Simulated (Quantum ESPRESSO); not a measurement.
**Strain and the band edges of Cd2SeS (invented, CuAu-ordered zincblende type)**

Wanted: volume and shear deformation potentials of Cd2SeS (invented, CuAu-ordered zincblende type), with elastic constants from the same runs. The cell was relaxed beforehand at this level; its volume lies 3.3 % over that of the starting entry.

Method: DFT PBE, scalar-relativistic, plane waves, GBRV ultrasoft pseudopotentials, in Quantum ESPRESSO 7.5.

Report form: the programs' logs are mostly left out.

**1. Starting point**

The structure is tetragonal, space group P-4m2 (No. 115). Conventional cell: a = 4.284 Å, b = 4.284 Å, c = 6.058 Å, α = 90.00°, β = 90.00°, γ = 90.00°. Nearest to S lie 4 Cd at 2.58 Å. Nearest to Se lie 4 Cd at 2.67 Å. Cd has 2 S at 2.58 Å and 2 Se at 2.67 Å nearest. Farther neighbours and most contacts between anions are not listed.

Structure file:

```cif
data_structure
_symmetry_space_group_name_H-M 'P 1'
_symmetry_Int_Tables_number 1
_cell_length_a 4.2844
_cell_length_b 4.2844
_cell_length_c 6.0584
_cell_angle_alpha 90.000
_cell_angle_beta 90.000
_cell_angle_gamma 90.000
_cell_volume 111.21
loop_
_atom_site_label
_atom_site_type_symbol
_atom_site_fract_x
_atom_site_fract_y
_atom_site_fract_z
_atom_site_occupancy
S1 S 0.00000 0.00000 0.00000 1
Se2 Se 0.50000 0.50000 0.50000 1
Cd3 Cd 0.00000 0.50000 0.23803 1
Cd4 Cd 0.50000 0.00000 0.76197 1
```

**2. Ground state**

The self-consistent density of the unstrained cell, on which its band runs build.

Input file scf.in:

```
&CONTROL
  calculation = 'scf'
  prefix      = 'x'
  outdir      = './tmp'
  pseudo_dir  = './pseudo'
  tprnfor     = .true.
  tstress     = .true.
/
&SYSTEM
  ibrav       = 0
  nat         = 4
  ntyp        = 3
  ecutwfc     = 40.0
  ecutrho     = 240.0
  occupations = 'fixed'
  nbnd        = 20
/
&ELECTRONS
  conv_thr         = 1.0d-12
  mixing_beta      = 0.7
  electron_maxstep = 100
/
ATOMIC_SPECIES
 S      32.0600  S.upf
 Se     78.9710  Se.upf
 Cd    112.4140  Cd.upf
CELL_PARAMETERS angstrom
     4.284436359    0.000000000    0.000000000
     0.000000000    4.284436359    0.000000000
     0.000000000    0.000000000    6.058352114
ATOMIC_POSITIONS crystal
 S      0.000000000   0.000000000   0.000000000
 Se     0.500000000   0.500000000   0.500000000
 Cd     0.000000000   0.500000000   0.238028910
 Cd     0.500000000   0.000000000   0.761971090
K_POINTS automatic
 6 6 4 0 0 0
```

On the command line:

```
> OMP_NUM_THREADS=1 mpirun -n 4 pw.x -nk 4 -in scf.in > scf.out
```

Run time: 32 s. Hardware: 4 MPI ranks of Arm Neoverse N1, shared host; peak memory 0.12 GiB; 2.2 min of CPU time.

Numbers from this step:

| Quantity | Value |
| --- | --- |
| free energy | -4045.4186 eV |
| energy per atom | -1011.3547 eV |
| volume per atom | 27.80 Å³ |
| pressure | 0.085 GPa |
| gap on the ground-state mesh | 0.6842 eV |

At this level the gap is 0.68 eV on the k-mesh of the self-consistent run, which can miss the band edges.

**3. Effective masses**

The curvature is taken from levels at small steps around each extremum, in 13 directions and at two step lengths.

Input file bands.in:

```
&CONTROL
  verbosity = 'high'
  calculation = 'bands'
  prefix      = 'x'
  outdir      = './tmp'
  pseudo_dir  = './pseudo'
/
&SYSTEM
  nbnd = 28
  ibrav       = 0
  nat         = 4
  ntyp        = 3
  ecutwfc     = 40.0
  ecutrho     = 240.0
  occupations = 'fixed'
/
&ELECTRONS
  diago_full_acc = .true.
  diago_thr_init = 1.0d-9
  conv_thr         = 1.0d-12
  mixing_beta      = 0.7
  electron_maxstep = 100
/
ATOMIC_SPECIES
 S      32.0600  S.upf
 Se     78.9710  Se.upf
 Cd    112.4140  Cd.upf
CELL_PARAMETERS angstrom
     4.284436359    0.000000000    0.000000000
     0.000000000    4.284436359    0.000000000
     0.000000000    0.000000000    6.058352114
ATOMIC_POSITIONS crystal
 S      0.000000000   0.000000000   0.000000000
 Se     0.500000000   0.500000000   0.500000000
 Cd     0.000000000   0.500000000   0.238028910
 Cd     0.500000000   0.000000000   0.761971090
K_POINTS crystal
 159
   0.000000000  0.000000000  0.000000000 1
   0.005455114  0.000000000  0.000000000 1
   0.000000000  0.005455114  0.000000000 1
   0.000000000  0.000000000  0.007713733 1
   0.003857348  0.003857348  0.000000000 1
   0.003857348 -0.003857348  0.000000000 1
   0.003857348  0.000000000  0.005454433 1
   0.003857348  0.000000000 -0.005454433 1
      [... 151 more points cut here ...]
```

On the command line:

```
> OMP_NUM_THREADS=1 mpirun -n 4 pw.x -nk 4 -in bands.in > bands.out
```

The job ended after 98 s (4 MPI ranks; peak memory 0.09 GiB; 6.6 min of CPU time).

This step gave:

```
gap                             : 0.6842 eV
least direct gap at the extrema : 0.6842 eV
```

Principal masses from central differences at 0.008 and 0.03 1/Å; none where several bands meet, where no mass tensor could be fitted or where the gap at the point is too small for a parabola; 0.04 and 0.08 1/Å away from Γ, extrapolated to zero step, since the plane-wave count jumps with k. Band extrema:

```csv
band,point,k1,k2,k3,valleys in the zone,degeneracy,E - E_VBM (eV),direct gap there (eV),m1 (m_e),m2 (m_e),m3 (m_e),DOS mass of one valley (m_e),conductivity mass (m_e),non-parabolicity (1/eV)
conduction,Γ,0,0,0,1,1,0.6842,0.6842,0.0774,0.0774,0.0802,0.0783,0.0783,1.4
valence,Γ,0,0,0,1,2,0,0.6842,-,-,-,-,-,-
valence,R,0,-0.5,0.5,2,1,-0.4557,2.919,0.227,2.98,18,2.3,0.627,-
```

The refined gap is 0.684 eV, within a few meV of the value on the ground-state mesh.

**4. Ground state of the strained cell: uniform, +1 %**

Uniform scaling of the cell gives the volume potentials and the stiffness against it.

The cell differs from the one that the last finished run ended in (a 4.284 → 4.327 Å, b 4.284 → 4.327 Å, c 6.058 → 6.119 Å).

Input file relax.in:

```
&CONTROL
  calculation   = 'relax'
  prefix        = 'x'
  outdir        = './tmp'
  pseudo_dir    = './pseudo'
  tprnfor       = .true.
  tstress       = .true.
  forc_conv_thr = 1.5d-04
  etot_conv_thr = 1.0d-06
  nstep         = 40
/
&SYSTEM
  ibrav       = 0
  nat         = 4
  ntyp        = 3
  ecutwfc     = 40.0
  ecutrho     = 240.0
  occupations = 'fixed'
  nbnd        = 20
/
&ELECTRONS
  conv_thr         = 1.0d-10
  mixing_beta      = 0.7
  electron_maxstep = 100
/
&IONS
/
ATOMIC_SPECIES
 S      32.0600  S.upf
 Se     78.9710  Se.upf
 Cd    112.4140  Cd.upf
CELL_PARAMETERS angstrom
     4.327280723    0.000000000    0.000000000
     0.000000000    4.327280723    0.000000000
     0.000000000    0.000000000    6.118935635
ATOMIC_POSITIONS crystal
 S      0.000000000   0.000000000   0.000000000
 Se     0.500000000   0.500000000   0.500000000
 Cd     0.000000000   0.500000000   0.238028910
 Cd     0.500000000   0.000000000   0.761971090
K_POINTS automatic
 4 4 4 0 0 0
```

On the command line:

```
> OMP_NUM_THREADS=1 mpirun -n 4 pw.x -nk 4 -in relax.in > relax.out
```

The job ended after 65 s (4 MPI ranks; peak memory 0.15 GiB; 4.3 min of CPU time).

Hardly anything moved in the relaxation; the energy changed by under 0.2 meV an atom.

A gap read on the k-mesh alone can miss the band edges.

**5. Strained cell: uniform, +1 %**

The levels at the band extrema in this cell.

Input file bands.in:

```
&CONTROL
  verbosity = 'high'
  calculation   = 'bands'
  prefix        = 'x'
  outdir        = './tmp'
  pseudo_dir    = './pseudo'
/
&SYSTEM
  nbnd = 26
  ibrav       = 0
  nat         = 4
  ntyp        = 3
  ecutwfc     = 40.0
  ecutrho     = 240.0
  occupations = 'fixed'
/
&ELECTRONS
  diago_full_acc = .true.
  diago_thr_init = 1.0d-9
  conv_thr         = 1.0d-10
  mixing_beta      = 0.7
  electron_maxstep = 100
/
ATOMIC_SPECIES
 S      32.0600  S.upf
 Se     78.9710  Se.upf
 Cd    112.4140  Cd.upf
CELL_PARAMETERS angstrom
     4.327280723    0.000000000    0.000000000
     0.000000000    4.327280723    0.000000000
     0.000000000    0.000000000    6.118935635
ATOMIC_POSITIONS crystal
 S      0.000000000   0.000000000   0.000000000
 Se     0.500000000   0.500000000   0.500000000
 Cd     0.000000000   0.500000000   0.238283937
 Cd     0.500000000   0.000000000   0.761716063
K_POINTS crystal
 2
   0.000000000  0.000000000  0.000000000 1
   0.000000000  0.000000000  0.000000000 1
```

On the command line:

```
> OMP_NUM_THREADS=1 mpirun -n 4 pw.x -nk 4 -in bands.in > bands.out
```

Wall time 4.3 s (4 MPI ranks); peak memory 0.15 GiB.

From the highest filled level of the list; bands 1 to 18 are filled. Levels at the listed points:

```csv
k1,k2,k3,band 16 (eV),band 17 (eV),band 18 (eV),band 19 (eV),band 20 (eV),band 21 (eV)
0,0,0,-0.0485,0,0,0.6174,3.436,3.878
0,0,0,-0.0485,0,0,0.6174,3.436,3.878
```

**6. Ground state of the strained cell: uniform, -1 %**

The same strain reversed: the difference of the two runs gives the linear term.

The cell differs from the one that the last finished run ended in (a 4.327 → 4.242 Å, b 4.327 → 4.242 Å, c 6.119 → 5.998 Å).

relax.in, as its differences from that of step 4:

```diff
@@ -32,5 +32,5 @@
 CELL_PARAMETERS angstrom
-     4.327280723    0.000000000    0.000000000
-     0.000000000    4.327280723    0.000000000
-     0.000000000    0.000000000    6.118935635
+     4.241591995    0.000000000    0.000000000
+     0.000000000    4.241591995    0.000000000
+     0.000000000    0.000000000    5.997768593
 ATOMIC_POSITIONS crystal
```

On the command line:

```
> OMP_NUM_THREADS=1 mpirun -n 4 pw.x -nk 4 -in relax.in > relax.out
```

Run time: 50 s. Hardware: 4 MPI ranks; peak memory 0.15 GiB; 3.3 min of CPU time.

No atom moved by 0.005 Å in the relaxation.

**7. Strained cell: uniform, -1 %**

bands.in, as its differences from that of step 5:

```diff
@@ -28,5 +28,5 @@
 CELL_PARAMETERS angstrom
-     4.327280723    0.000000000    0.000000000
-     0.000000000    4.327280723    0.000000000
-     0.000000000    0.000000000    6.118935635
+     4.241591995    0.000000000    0.000000000
+     0.000000000    4.241591995    0.000000000
+     0.000000000    0.000000000    5.997768593
 ATOMIC_POSITIONS crystal
@@ -34,4 +34,4 @@
  Se     0.500000000   0.500000000   0.500000000
- Cd     0.000000000   0.500000000   0.238283937
- Cd     0.500000000   0.000000000   0.761716063
+ Cd     0.000000000   0.500000000   0.237896417
+ Cd     0.500000000   0.000000000   0.762103583
 K_POINTS crystal
```

On the command line:

```
> OMP_NUM_THREADS=1 mpirun -n 4 pw.x -nk 4 -in bands.in > bands.out
```

Wall time 4.3 s (4 MPI ranks); peak memory 0.15 GiB.

From the highest filled level of the list; bands 1 to 18 are filled. Levels at the listed points:

```csv
k1,k2,k3,band 16 (eV),band 17 (eV),band 18 (eV),band 19 (eV),band 20 (eV),band 21 (eV)
0,0,0,-0.0502,0,0,0.7402,3.342,3.966
0,0,0,-0.0502,0,0,0.7402,3.342,3.966
```

**8. Ground state of the strained cell: along x, +1 %**

A stretch along x gives the potentials and stresses for that axis.

The cell differs from the one that the last finished run ended in (a 4.242 → 4.327 Å, b 4.242 → 4.284 Å, c 5.998 → 6.058 Å).

relax.in, as its differences from that of step 6:

```diff
@@ -32,5 +32,5 @@
 CELL_PARAMETERS angstrom
-     4.241591995    0.000000000    0.000000000
-     0.000000000    4.241591995    0.000000000
-     0.000000000    0.000000000    5.997768593
+     4.327280723    0.000000000    0.000000000
+     0.000000000    4.284436359    0.000000000
+     0.000000000    0.000000000    6.058352114
 ATOMIC_POSITIONS crystal
```

On the command line:

```
> OMP_NUM_THREADS=1 mpirun -n 4 pw.x -nk 4 -in relax.in > relax.out
```

Elapsed: 1.8 min, on 4 MPI ranks; peak memory 0.15 GiB.

Relaxation path:

```csv
step,energy less that of the first step (eV),largest force (eV/Å)
1,0.0000,0.0532
2,-0.0002,0.0433
3,-0.0003,0.0332
4,-0.0005,0.0185
5,-0.0006,0.0022
6,-0.0006,0.0018
```

The relaxed structure:

```xyz
4
Lattice="4.3273 0.0000 0.0000 0.0000 4.2844 0.0000 0.0000 0.0000 6.0584" Properties=species:S:1:pos:R:3 pbc="T T T"
S     0.0000    0.0000   -0.0057
Se    2.1636    2.1422    3.0229
Cd    0.0000    2.1422    1.4484
Cd    2.1636    0.0000    4.6219
```

First to last step the energy falls by 0.001 eV; the largest move, 0.006 Å, is that of Cd3 and 1 other atom alike.

**9. Strained cell: along x, +1 %**

bands.in, as its differences from that of step 7:

```diff
@@ -28,10 +28,10 @@
 CELL_PARAMETERS angstrom
-     4.241591995    0.000000000    0.000000000
-     0.000000000    4.241591995    0.000000000
-     0.000000000    0.000000000    5.997768593
+     4.327280723    0.000000000    0.000000000
+     0.000000000    4.284436359    0.000000000
+     0.000000000    0.000000000    6.058352114
 ATOMIC_POSITIONS crystal
- S      0.000000000   0.000000000   0.000000000
- Se     0.500000000   0.500000000   0.500000000
- Cd     0.000000000   0.500000000   0.237896417
- Cd     0.500000000   0.000000000   0.762103583
+ S      0.000000000   0.000000000  -0.000933578
+ Se     0.500000000   0.500000000   0.498964284
+ Cd     0.000000000   0.500000000   0.239070384
+ Cd     0.500000000   0.000000000   0.762898910
 K_POINTS crystal
```

On the command line:

```
> OMP_NUM_THREADS=1 mpirun -n 4 pw.x -nk 4 -in bands.in > bands.out
```

Wall time 6 s (4 MPI ranks); peak memory 0.15 GiB.

From the highest filled level of the list; bands 1 to 18 are filled. Levels at the listed points:

```csv
k1,k2,k3,band 16 (eV),band 17 (eV),band 18 (eV),band 19 (eV),band 20 (eV),band 21 (eV)
0,0,0,-0.055,-0.0401,0,0.6429,3.371,3.881
0,0,0,-0.055,-0.0401,0,0.6429,3.371,3.881
```

**10. Ground state of the strained cell: along x, -1 %**

The opposite sign, so that central differences cancel the even orders.

The cell differs from the one that the last finished run ended in (a 4.327 → 4.242 Å).

relax.in, as its differences from that of step 8:

```diff
@@ -32,3 +32,3 @@
 CELL_PARAMETERS angstrom
-     4.327280723    0.000000000    0.000000000
+     4.241591995    0.000000000    0.000000000
      0.000000000    4.284436359    0.000000000
```

On the command line:

```
> OMP_NUM_THREADS=1 mpirun -n 4 pw.x -nk 4 -in relax.in > relax.out
```

Run time: 1.8 min. Hardware: 4 MPI ranks; peak memory 0.15 GiB.

Relaxation path:

```csv
step,energy less that of the first step (eV),largest force (eV/Å)
1,0.0000,0.0611
2,-0.0002,0.0492
3,-0.0005,0.0360
4,-0.0007,0.0178
5,-0.0007,0.0024
6,-0.0007,0.0020
```

The relaxed structure:

```xyz
4
Lattice="4.2416 0.0000 0.0000 0.0000 4.2844 0.0000 0.0000 0.0000 6.0584" Properties=species:S:1:pos:R:3 pbc="T T T"
S     0.0000    0.0000    0.0061
Se    2.1208    2.1422    3.0358
Cd    0.0000    2.1422    1.4358
Cd    2.1208    0.0000    4.6099
```

First to last step the energy falls by 0.001 eV; the largest move, 0.007 Å, is that of Se2.

**11. Strained cell: along x, -1 %**

bands.in, as its differences from that of step 9:

```diff
@@ -28,3 +28,3 @@
 CELL_PARAMETERS angstrom
-     4.327280723    0.000000000    0.000000000
+     4.241591995    0.000000000    0.000000000
      0.000000000    4.284436359    0.000000000
@@ -32,6 +32,6 @@
 ATOMIC_POSITIONS crystal
- S      0.000000000   0.000000000  -0.000933578
- Se     0.500000000   0.500000000   0.498964284
- Cd     0.000000000   0.500000000   0.239070384
- Cd     0.500000000   0.000000000   0.762898910
+ S      0.000000000   0.000000000   0.001008624
+ Se     0.500000000   0.500000000   0.501090678
+ Cd     0.000000000   0.500000000   0.236988761
+ Cd     0.500000000   0.000000000   0.760911936
 K_POINTS crystal
```

On the command line:

```
> OMP_NUM_THREADS=1 mpirun -n 4 pw.x -nk 4 -in bands.in > bands.out
```

Wall time 5 s (4 MPI ranks); peak memory 0.15 GiB; 20 s of CPU time.

From the highest filled level of the list; bands 1 to 18 are filled. Levels at the listed points:

```csv
k1,k2,k3,band 16 (eV),band 17 (eV),band 18 (eV),band 19 (eV),band 20 (eV),band 21 (eV)
0,0,0,-0.0877,-0.0425,0,0.6712,3.349,3.95
0,0,0,-0.0877,-0.0425,0,0.6712,3.349,3.95
```

[end of part 1 of 2]

[Launcher and loader lines and one remark on files are left out of these logs.]

[Logs are printed without paths, hosts, clocks, repeated set-up lines and the standing remarks that a program may print on its own settings, such as how far it seeks lower states.]

[Hosts, paths, dates, database ids (printed as entryN), source tags and the programs' standing remarks are cut or masked in the printed files.]
